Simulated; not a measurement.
# Stack of Mo2CS2 MXene under TiGe2N4, upper layer turned by 180° in a perpendicular field, part 3 of 3

Wanted: the out-of-plane response of the stack of Mo2CS2 MXene under TiGe2N4, upper layer turned by 180°. A positive field points along +c.

Plane-wave DFT, PBE-D3(BJ), built-in PAW (the session's first sound run).

So far. Step 7 (Atoms held, field -0.2 V/Å): The dipole is -0.179 e·Å, -0.157 e·Å from its value without field. Step 8 (Single point, field 0.35 V/Å): The dipole is 0.252 e·Å, 0.274 e·Å from its value without field.

## (9) Response, atoms held

This step: plane-wave DFT, PBE-D3(BJ), built-in PAW; response to a field along the normal, atoms held.

The dipoles give the slope, and the difference of two potentials shows where the field is screened.

Numbers from this step:

* equivalent conductor thickness p/(ε₀AE): 17.51 Å
* distance between the outer atoms: 16.01 Å

Dipole of the cell against applied field:

```csv
applied field (V/Å),dipole of the cell (e·Å)
-0.200,-0.179
-0.100,-0.100
0.000,-0.0220
0.100,0.0564
0.200,0.135
0.350,0.252
```

Local field over the applied field, running mean. From the potentials at -0.1 and 0.1 V/Å; running mean over 2.5 Å. Table of local field over applied field by z:

```csv
z (Å),local field over applied field
5,0.997
6,0.970
7,0.815
8,0.480
9,0.154
10,0.0282
11,0.0149
12,1.2e-4
13,4.8e-4
14,-5.9e-4
15,0.00585
16,0.0171
17,0.0183
18,0.00678
19,-0.00406
20,-0.00513
21,0.0128
22,0.0540
23,0.110
24,0.140
25,0.259
26,0.567
27,0.870
28,0.983
29,0.998
```

The induced electron density oscillates, so the rows of the table below give means over windows of 0.5 Å about each position, cut where the curve ends. Its maxima inside the range that stand out by 2 % of the span (Å: e/Å³ per V/Å): 8.08: 0.00365, 9.07: 0.00122, 10.63: 0.00128, 11.62: 6.7e-5, 13.89: 1.3e-4, 17.01: 1.5e-4, 20.97: 1.6e-4, 21.82: 0.00148, 22.82: 3.8e-5, 24.09: 0.00177, 25.08: -5.9e-4. Its minima: 8.79: 0.00103, 10.06: -9.2e-4, 11.20: -3.7e-4, 13.32: -8.5e-5, 15.59: -1.9e-4, 20.69: -1.8e-4, 21.40: -0.00146, 22.53: -0.00173, 23.38: -9.7e-4, 24.80: -0.00177, 25.79: -0.00381.

Electrons, planar mean, per unit field. The induced electron density by z; means over each step:

```csv
z (Å),induced electron density (e/Å³ per V/Å)
4.5,4.8e-6
5.0,1.5e-5
5.5,4.9e-5
6.0,1.4e-4
6.5,4.1e-4
7.0,0.00107
7.5,0.00241
8.0,0.00347
8.5,0.00208
9.0,0.00113
9.5,3.6e-4
10.0,-7.5e-4
10.5,5.2e-4
11.0,1.3e-4
11.5,-3.1e-5
12.0,3.7e-5
12.5,1.5e-5
13.0,-4.9e-5
13.5,-3.4e-7
14.0,8.9e-5
14.5,-2.0e-5
15.0,-8.1e-5
15.5,-1.7e-4
16.0,-1.1e-4
16.5,3.7e-5
17.0,1.3e-4
17.5,5.7e-5
18.0,9.6e-5
18.5,4.0e-6
19.0,9.4e-5
19.5,5.9e-5
20.0,-8.5e-5
20.5,-6.2e-5
21.0,-2.2e-4
21.5,-4.1e-4
22.0,5.8e-4
22.5,-0.00123
23.0,-3.5e-4
23.5,-6.3e-4
24.0,0.00122
24.5,-5.2e-5
25.0,-0.00112
25.5,-0.00268
26.0,-0.00333
26.5,-0.00178
27.0,-7.0e-4
27.5,-2.4e-4
28.0,-7.8e-5
28.5,-2.3e-5
29.0,-6.7e-6
29.5,-1.9e-6
```

By hand: between -0.1 and 0.1 V/Å the dipole changes by 0.1569 e·Å, a slope of 0.7844 e·Å²/V. A perfect conductor of thickness t has p = ε₀AEt, so t = 180.95 × 0.7844 / 8.107 = 17.51 Å (e/ε₀ = 180.95 V·Å, A in Å²).

The induced dipole is that of a conductor 17.51 Å thick.

## (10) With spin-orbit coupling, k-mesh 12×12×1

This step: plane-wave DFT, PBE, fully relativistic PAW with spin-orbit coupling.

Heavy atoms split their bands by spin-orbit coupling, so this run uses fully relativistic files and two-component states.

input.yaml

```yaml
crystal:
  lattice:
    - [3.0595096976, 0.0, 0.0]
    - [-1.5297548488, 2.6496131213, 0.0]
    - [0.0, 0.0, 34.0112844175]
  atoms:
    - { symbol: S, position: [0.3333333333, 0.6666666667, 0.264618057] }
    - { symbol: Mo, position: [0.6666666667, 0.3333333333, 0.3133986486] }
    - { symbol: C, position: [0.0, 0.0, 0.3499550049] }
    - { symbol: Mo, position: [0.3333333333, 0.6666666667, 0.3865554157] }
    - { symbol: S, position: [0.6666666667, 0.3333333333, 0.4351466472] }
    - { symbol: "N", position: [0.3333333333, 0.6666666667, 0.5216899181] }
    - { symbol: Ge, position: [0.0, 0.0, 0.5400161371] }
    - { symbol: "N", position: [0.0, 0.0, 0.5949349512] }
    - { symbol: Ti, position: [0.3333333333, 0.6666666667, 0.6286996802] }
    - { symbol: "N", position: [0.0, 0.0, 0.6621695693] }
    - { symbol: Ge, position: [0.0, 0.0, 0.7173667795] }
    - { symbol: "N", position: [0.3333333333, 0.6666666667, 0.735381943] }
kpoints:
  mp_grid: { grid: [12, 12, 1] }
  band_path:
    path: [[0, 0, 0], [0.5, 0, 0], [0.33333333, 0.33333333, 0], [0, 0, 0]]
    npoints: 16
hamiltonian:
  xc: pbe
  pseudopotentials: { kind: paw_fr }
magnetization:
  noncollinear: true
  spin_orbit: true
scf:
  occupations: { method: fermi_dirac, width: 0.02585 }
  convergence: { dr2_threshold: 1.0e-09 }
efield:
  axis: 3
  dipole_correction: true
  ramp_position: 0.97
  ramp_width: 0.06
  amplitude: 0
output:
  write_potential: true
  write_density: true
  volumetric_format: npy
```

Run with:

```sh
$ dft run input.yaml --threads 4 --pin off --max-ram 12288MiB --backend cpu --events-out ev --progress --plain --runs-dir out
```

Numbers of over 12 decimals in the logs are rounded to 6 here.

Log:

```text
[...]
non-collinear run that drives no moment, with spin-orbit: no starting moment large enough to seed its density (crystal.atoms[].spin), no starting occupations that ask for one, no magnetisation constraint and no magnetic field, so the semilocal B_xc is pinned to zero
Crystal: 12 atoms, lattice volume = 275.713 Å³
Basis set: ecut = 420 eV, 5333 PW (Γ)
Bands: 128, of which v1, the nominal top of the filled ones, is band 104 counted from 1 (103 counted from 0)
Symmetry: 6 space group operations + 6 with time reversal
[...]
k-points: 19 of 144 (time reversal used)
Projection manifold: j_resolved (fully-relativistic pseudo-atomic orbitals)
[...]
SCF iter   1: F=—  HF=-24614.673376 eV  |F-HF|=—  |Δ(HF+E_count)|=         —  Δρ=1.26e-1  dr2=2.33e2  dr2_m=0.00e0 (ungated)  ethr=3.10e-3  |M|=0.00e0 ∫|m|=0.00e0 μB  |m|>n=0.0e0 m-floor=0.0e0 τ_xc=0.0e0  β_m=1.00  p=0.000 e·Å  D=6.09e-6 V/Å  ΔV_dip=-0.00 eV  dr2_dipole=8.91e1  V_vac-E_F(+/−)=6.70/6.70 eV  ⟨swp⟩=8.3  Hψ=12653  notcnv=0  defer=45
[...]
spin=Noncollinear: LDOS preconditioning applied to the charge; magnetization (m_x, m_y, m_z) channels mix plain (no charge-response kernel on spin).
SCF iter   2: F=—  HF=-24817.342631 eV  |F-HF|=—  |Δ(HF+E_count)|=    2.03e2  Δρ=3.90e-1  dr2=1.55e4  dr2_m=0.00e0 (ungated)  ethr=3.10e-3  |M|=0.00e0 ∫|m|=0.00e0 μB  |m|>n=0.0e0 m-floor=0.0e0 τ_xc=0.0e0  β_m=0.39  p=-0.451 e·Å  D=-2.96e-1 V/Å  ΔV_dip=10.06 eV  dr2_dipole=9.97e3  V_vac-E_F(+/−)=8.98/-1.08 eV  ⟨swp⟩=17.7  Hψ=16427  notcnv=0  defer=340  recentre
[...]
SCF iter  21: F=-24599.281631 eV  HF=-24599.281631 eV  |F-HF|=4.00e-10  |Δ(HF+E_count)|=  7.97e-10  Δρ=3.08e-7  dr2=5.94e-10  dr2_m=0.00e0 (ungated)  ethr=1.00e-12  |M|=0.00e0 ∫|m|=0.00e0 μB  |m|>n=0.0e0 m-floor=0.0e0 τ_xc=0.0e0  p=-0.024 e·Å  D=-1.59e-2 V/Å  ΔV_dip=0.54 eV  dr2_dipole=1.16e-10  V_vac-E_F(+/−)=5.58/5.04 eV  ⟨swp⟩=16.5  Hψ=12844  notcnv=0
SCF 1 converged in 21 iterations: F = -24599.281631 eV  dr2 = 5.94e-10
[...]
SCF converged after 21 iterations
Magnetization: |M| = 0.0000 μB,  M = (+0.0000, +0.0000, +0.0000) μB
Absolute magnetization: 0.0000 μB (∫|m|)
  site 0: m = (+0.0000, +0.0000, +0.0000) μB, |m| = 0.0000 μB  (R = 1.00 Å)
  site 1: m = (+0.0000, +0.0000, +0.0000) μB, |m| = 0.0000 μB  (R = 0.89 Å)
  site 2: m = (+0.0000, +0.0000, +0.0000) μB, |m| = 0.0000 μB  (R = 0.89 Å)
  site 3: m = (+0.0000, +0.0000, +0.0000) μB, |m| = 0.0000 μB  (R = 0.89 Å)
  site 4: m = (+0.0000, +0.0000, +0.0000) μB, |m| = 0.0000 μB  (R = 1.00 Å)
  site 5: m = (+0.0000, +0.0000, +0.0000) μB, |m| = 0.0000 μB  (R = 0.77 Å)
  site 6: m = (+0.0000, +0.0000, +0.0000) μB, |m| = 0.0000 μB  (R = 0.77 Å)
  site 7: m = (+0.0000, +0.0000, +0.0000) μB, |m| = 0.0000 μB  (R = 0.77 Å)
  site 8: m = (+0.0000, +0.0000, +0.0000) μB, |m| = 0.0000 μB  (R = 0.87 Å)
  site 9: m = (+0.0000, +0.0000, +0.0000) μB, |m| = 0.0000 μB  (R = 0.77 Å)
  site 10: m = (+0.0000, +0.0000, +0.0000) μB, |m| = 0.0000 μB  (R = 0.77 Å)
  site 11: m = (+0.0000, +0.0000, +0.0000) μB, |m| = 0.0000 μB  (R = 0.77 Å)
Free energy (F): -24599.281631 eV
[...]
Internal energy: -24599.275093 eV  (E = F + TS)
E sigma→0 (E₀):  -24599.278362 eV
Entropy (-TS):   -0.006538 eV (-0.545 meV/atom)
Fermi energy:    4.625074 eV
Dipole field:    D = -0.015900 V/Å  (p = -0.024227 e·Å, saw-weighted, corrected)
Work function:   Φ+ = 5.5809 eV   Φ− = 5.0401 eV
[...]
--- Band table (eV; the first three rows and the last of 19) ---
  k-point 0: bands = [... 100 lower, 3.4005, 3.4005, 4.5349, 4.5349, 4.5656, 4.5656, 4.7288, 4.7288, ... 20 higher]
  k-point 1: bands = [... 100 lower, 3.4682, 3.4783, 4.3642, 4.3678, 4.4480, 4.4483, 4.8659, 4.8660, ... 20 higher]
  k-point 2: bands = [... 100 lower, 3.3565, 3.3632, 4.0905, 4.0976, 4.2664, 4.2667, 5.0810, 5.0837, ... 20 higher]
  k-point 18: bands = [... 100 lower, 4.3124, 4.3125, 4.9984, 5.0341, 5.0640, 5.0659, 5.1176, 5.1182, ... 20 higher]
```

The job ended after 3.7 min (4 threads of Intel Xeon Platinum 8375C at 2.90GHz (Ice Lake), shared host; peak memory 3.5 GiB; 15 min of CPU time).

Numbers from this step:

| Quantity | Value |
| --- | --- |
| energy at zero smearing | -24599.2784 eV |
| work function, upper face | 5.581 eV |
| work function, lower face | 5.040 eV |
| dipole along the normal | -0.02423 e·Å |
| step between the vacuum levels | 0.5408 eV |

Electronic bands along the path, in eV, zero at the Fermi level:

```csv
point,band 101,band 102,band 103,band 104,band 105,band 106,band 107,band 108
Γ,-1.22,-1.22,-0.09,-0.09,-0.06,-0.06,0.10,0.10
halfway,-1.53,-1.52,-0.45,-0.45,-0.25,-0.25,0.36,0.36
M,-1.43,-1.43,-0.32,-0.32,0.08,0.08,1.20,1.20
halfway,-1.30,-1.30,0.16,0.18,0.47,0.47,0.75,0.75
K,-0.31,-0.31,0.37,0.41,0.44,0.44,0.49,0.49
halfway,-1.25,-1.21,-1.16,-1.13,0.20,0.21,0.25,0.25
Γ,-1.22,-1.22,-0.09,-0.09,-0.06,-0.06,0.10,0.10
```

The work function of the upper face is 5.58 eV.

## (11) With spin-orbit coupling, k-mesh 12×12×1, field 0.1 V/Å

The same in a field along the normal.

input.yaml: that of step 10 with these lines changed.

```diff
@@ -20,5 +20,3 @@
   mp_grid: { grid: [12, 12, 1] }
-  band_path:
-    path: [[0, 0, 0], [0.5, 0, 0], [0.33333333, 0.33333333, 0], [0, 0, 0]]
-    npoints: 16
+  band_path: { path: [[0, 0, 0], [0.12, 0, 0]], npoints: 24 }
 hamiltonian:
@@ -35,5 +33,5 @@
   dipole_correction: true
-  ramp_position: 0.97
-  ramp_width: 0.06
-  amplitude: 0
+  ramp_position: 0.9533
+  ramp_width: 0.0835
+  amplitude: 0.1
 output:
```

Log:

```text
[...]
Crystal: 12 atoms, lattice volume = 275.713 Å³
Basis set: ecut = 420 eV, 5333 PW (Γ)
Bands: 128, of which v1, the nominal top of the filled ones, is band 104 counted from 1 (103 counted from 0)
Symmetry: 6 space group operations + 6 with time reversal
[...]
k-points: 19 of 144 (time reversal used)
[...]
k-point 0: bands = [... 100 lower, 3.4085, 3.4085, 4.5269, 4.5269, 4.5578, 4.5578, 4.7202, 4.7202, ... 20 higher]
  k-point 1: bands = [... 100 lower, 3.4766, 3.4864, 4.3556, 4.3593, 4.4399, 4.4402, 4.8576, 4.8578, ... 20 higher]
  k-point 2: bands = [... 100 lower, 3.3653, 3.3717, 4.0815, 4.0889, 4.2583, 4.2586, 5.0724, 5.0754, ... 20 higher]
  k-point 18: bands = [... 100 lower, 4.3032, 4.3034, 4.9965, 5.0323, 5.0543, 5.0590, 5.1086, 5.1110, ... 20 higher]
[key lines of the parts left out:]
SCF converged after 29 iterations
Magnetization: |M| = 0.0000 μB,  M = (+0.0000, +0.0000, +0.0000) μB
Free energy (F): -24599.283131 eV
Fermi energy:    4.619879 eV
Dipole field:    D = 0.035591 V/Å  (p = 0.054230 e·Å, saw-weighted, corrected)
```

Run time: 3.6 min. Hardware: 4 threads; peak memory 3.5 GiB.

This step gave:

```yaml
energy_at_zero_smearing: -24599.2800 eV
dipole_along_the_normal: 0.05423 e·Å
```

The dipole is 0.0542 e·Å.

## (12) Spin splitting near the zone centre

This step: plane-wave DFT, PBE, fully relativistic PAW with spin-orbit coupling; spin splitting near the zone centre.

Levels that meet at the zone centre are followed outwards; a split that grows in proportion to k gives the Rashba parameter as ΔE/2k.

This step gave:

```yaml
largest_split_over_2k_that_stays_linear_in_k: 0.07169 eV Å
```

Groups of levels that meet at the zone centre and whose split, tested at two k, grows in proportion to k or stays under 1 meV; groups that fail this test are left out. Spin splitting, by row:

```csv
level at the first point (eV from the Fermi level),states,split at k = 0.036 1/A (eV),split over 2k (eV Å)
-1.968,2,1.00e-4,0
-1.847,2,5.00e-4,0
-1.488,2,0,0
-1.211,2,0.0051,0.07169
-0.093,2,3.00e-4,0
-0.062,2,0,0
0.1003,2,2.00e-4,0
0.1564,2,0,0
0.5768,2,1.00e-4,0
1.268,2,1.00e-4,0
1.972,2,0.0031,0.04358
2.189,2,0.0024,0.03374
2.226,2,0,0
```

## (13) A changed input: scf.n_extra_bands = 16

This step: plane-wave DFT, PBE-D3(BJ), built-in PAW.

A run with a changed input: it repeats the earlier run at 0.1 V/Å with scf.n_extra_bands to 16.

input.yaml: that of step 11 with these lines changed.

```diff
@@ -19,13 +19,13 @@
 kpoints:
-  mp_grid: { grid: [12, 12, 1] }
-  band_path: { path: [[0, 0, 0], [0.12, 0, 0]], npoints: 24 }
+  mp_grid: { grid: [18, 18, 1] }
+  band_path:
+    path: [[0, 0, 0], [0.5, 0, 0], [0.33333333, 0.33333333, 0], [0, 0, 0]]
+    npoints: 16
 hamiltonian:
   xc: pbe
-  pseudopotentials: { kind: paw_fr }
-magnetization:
-  noncollinear: true
-  spin_orbit: true
+  dispersion: d3bj
 scf:
   occupations: { method: fermi_dirac, width: 0.02585 }
-  convergence: { dr2_threshold: 1.0e-09 }
+  convergence: { dr2_threshold: 1.0e-10 }
+  n_extra_bands: 16
 efield:
```

Log:

```text
[...]
Crystal: 12 atoms, lattice volume = 275.713 Å³
Basis set: ecut = 420 eV, 5333 PW (Γ)
Bands: 68, of which v1, the nominal top of the filled ones, is band 52 counted from 1 (51 counted from 0)
Symmetry: 6 space group operations
[...]
k-points: 37 of 324 (time reversal used)
[...]
SCF iter   1: F=—  HF=-24615.894740 eV  |F-HF|=—  |Δ(HF+E_count)|=         —  Δρ=1.27e-1  dr2=2.43e2  ethr=3.10e-3  p=0.082 e·Å  D=5.36e-2 V/Å  ΔV_dip=-1.82 eV  dr2_dipole=9.45e1  V_vac-E_F(+/−)=7.18/5.96 eV  ⟨swp⟩=8.7  Hψ=11607  notcnv=0  defer=93
[...]
SCF iter  22: F=-24600.492229 eV  HF=-24600.492229 eV  |F-HF|=9.09e-11  |Δ(HF+E_count)|=  1.09e-11  Δρ=9.73e-8  dr2=6.17e-11  ethr=1.00e-12  p=0.056 e·Å  D=3.70e-2 V/Å  ΔV_dip=-1.26 eV  dr2_dipole=3.42e-12  V_vac-E_F(+/−)=6.20/4.42 eV  ⟨swp⟩=14.3  Hψ=9864  notcnv=0
SCF 1 converged in 22 iterations: F = -24600.492229 eV  dr2 = 6.17e-11
[...]
SCF converged after 22 iterations
Free energy (F): -24600.492229 eV
[...]
Internal energy: -24600.485888 eV  (E = F + TS)
E sigma→0 (E₀):  -24600.489059 eV
Entropy (-TS):   -0.006341 eV (-0.528 meV/atom)
Fermi energy:    4.593426 eV
Dipole field:    D = 0.037052 V/Å  (p = 0.056455 e·Å, saw-weighted, corrected)
Work function:   not extracted (applied field tilts the vacuum); planar V_es + V_field profile in the machine report
[...]
--- Band table (eV; the first three rows and the last of 37) ---
  k-point 0: bands = [... 48 lower, 3.1207, 3.1207, 3.3930, 4.5623, 4.5623, 4.7692, 4.7692, 5.1748, ... 12 higher]
  k-point 1: bands = [... 48 lower, 2.9602, 2.9648, 3.4446, 4.4808, 4.5115, 4.8164, 4.9634, 5.3050, ... 12 higher]
  k-point 2: bands = [... 48 lower, 2.6884, 2.8511, 3.4587, 4.2655, 4.3842, 4.9534, 5.3863, 5.4373, ... 12 higher]
  k-point 36: bands = [... 48 lower, 2.4903, 3.0702, 4.3246, 4.9901, 5.1072, 5.1088, 5.7543, 5.8561, ... 12 higher]
```

Wall time 54 s (4 threads); peak memory 1.3 GiB; 3.5 min of CPU time.

This step gave:

```
energy at zero smearing : -24600.4891 eV
dipole along the normal : 0.05645 e·Å
```

Electronic bands along the path, in eV, zero at the Fermi level:

```csv
point,band 49,band 50,band 51,band 52,band 53,band 54,band 55,band 56
Γ,-1.47,-1.47,-1.20,-0.03,-0.03,0.18,0.18,0.58
halfway,-2.23,-1.88,-1.50,-0.41,-0.20,0.36,0.64,1.30
M,-2.17,-1.99,-1.39,-0.27,0.08,1.25,1.60,1.89
halfway,-2.16,-1.81,-1.25,0.18,0.52,0.80,1.49,1.67
K,-2.10,-1.52,-0.27,0.40,0.51,0.52,1.16,1.26
halfway,-2.18,-1.64,-1.19,-1.10,0.22,0.29,1.21,1.24
Γ,-1.47,-1.47,-1.20,-0.03,-0.03,0.18,0.18,0.58
```

```csv
quantity,this run,earlier run,difference
dipole along the normal (e·Å),0.05645,0.05645,5.3e-6
```

The dipole moves by under 0.5 % or 5e-5 e·Å. The run took 22 SCF cycles against 23.

Of the bands kept, 2 cross the Fermi level on this path.

## (14) The same run with other settings: crystal.symmetry = {"detect": false}

Another changed input: it repeats the earlier run at 0.1 V/Å with crystal.symmetry to detect: false.

input.yaml: that of step 13 with these lines changed.

```diff
@@ -18,2 +18,3 @@
     - { symbol: "N", position: [0.3333333333, 0.6666666667, 0.735381943] }
+  symmetry: { detect: false }
 kpoints:
@@ -29,3 +30,2 @@
   convergence: { dr2_threshold: 1.0e-10 }
-  n_extra_bands: 16
 efield:
```

Log:

```text
[...]
Crystal: 12 atoms, lattice volume = 275.713 Å³
Basis set: ecut = 420 eV, 5333 PW (Γ)
Bands: 64, of which v1, the nominal top of the filled ones, is band 52 counted from 1 (51 counted from 0)
Symmetry: 1 space group operations
k-points: 164 of 324 (time reversal used)
[...]
SCF iter   1: F=—  HF=-24615.894133 eV  |F-HF|=—  |Δ(HF+E_count)|=         —  Δρ=1.27e-1  dr2=2.43e2  ethr=3.10e-3  p=0.082 e·Å  D=5.36e-2 V/Å  ΔV_dip=-1.82 eV  dr2_dipole=9.45e1  V_vac-E_F(+/−)=7.18/5.96 eV  ⟨swp⟩=8.5  Hψ=47442  notcnv=0  defer=72
[...]
SCF iter  22: F=-24600.492229 eV  HF=-24600.492229 eV  |F-HF|=9.46e-11  |Δ(HF+E_count)|=  2.29e-10  Δρ=9.62e-8  dr2=6.65e-11  ethr=1.00e-12  p=0.056 e·Å  D=3.70e-2 V/Å  ΔV_dip=-1.26 eV  dr2_dipole=1.91e-11  V_vac-E_F(+/−)=6.20/4.42 eV  ⟨swp⟩=13.2  Hψ=37267  notcnv=0
SCF 1 converged in 22 iterations: F = -24600.492229 eV  dr2 = 6.65e-11
[...]
SCF converged after 22 iterations
Free energy (F): -24600.492229 eV
[...]
Internal energy: -24600.485888 eV  (E = F + TS)
E sigma→0 (E₀):  -24600.489059 eV
Entropy (-TS):   -0.006342 eV (-0.528 meV/atom)
Fermi energy:    4.593424 eV
Dipole field:    D = 0.037044 V/Å  (p = 0.056444 e·Å, saw-weighted, corrected)
Work function:   not extracted (applied field tilts the vacuum); planar V_es + V_field profile in the machine report
[...]
--- Band table (eV; the first three rows and the last of 164) ---
  k-point 0: bands = [... 48 lower, 3.1207, 3.1207, 3.3930, 4.5623, 4.5623, 4.7692, 4.7692, 5.1748, ... 8 higher]
  k-point 1: bands = [... 48 lower, 2.9602, 2.9648, 3.4446, 4.4808, 4.5115, 4.8164, 4.9634, 5.3050, ... 8 higher]
  k-point 2: bands = [... 48 lower, 2.6884, 2.8511, 3.4587, 4.2655, 4.3842, 4.9534, 5.3863, 5.4373, ... 8 higher]
  k-point 163: bands = [... 48 lower, 2.4285, 2.6008, 3.2050, 4.3224, 4.6762, 5.8434, 6.1947, 6.4844, ... 8 higher]
```

Elapsed: 2.6 min, on 4 threads; peak memory 3 GiB.

This step gave:

```
dipole along the normal : 0.05644 e·Å
```

The electronic bands at the labelled points (eV, zero at the Fermi level):

(Unchanged from step 13.)

```csv
quantity,this run,earlier run,difference
dipole along the normal (e·Å),0.05644,0.05645,-5.9e-6
```

The dipole moves by under 0.5 % or 5e-5 e·Å. The run took 22 SCF cycles against 23.

Of the bands kept, 2 cross the Fermi level on this path.

## (15) What came out

```json
{"gap without field": "none", "work function, upper face": "5.58 eV", "step between the vacuum levels": "0.491 eV", "equivalent conductor thickness, atoms held": "17.5 Å", "largest split over 2k that stays linear in k at 0.1 V/Å": "0.0717 eV Å"}
```

The induced dipole equals that of a perfect conductor 17.51 Å thick, while the outer atoms lie 16.01 Å apart. The two faces differ: the vacuum level above lies 0.49 eV higher than the one below. There is no gap over 0.03 eV, with or without the field. The main runs have no spin polarisation; a magnetic state could lie lower and would change these results. The field series itself is without spin-orbit coupling. The outer anions sit over the metal atoms, one of several polytypes of such layers and not the lowest for every compound. The MXene's terminations sit over the metal atoms of its far layer; the site over carbon or nitrogen, which some compounds prefer, was not run.

[Logs are printed without paths, hosts, clocks, repeated set-up lines and the standing remarks that a program may print on its own settings, such as how far it seeks lower states.]

[Hosts, paths, dates, database ids (printed as entryN), source tags and the programs' standing remarks are cut or masked in the printed files.]

[Maps of the electrostatic potential energy from the program leave out the sawtooth potential of an applied field or a dipole correction, so their vacuum need not be flat; planar profiles and work functions include it.]
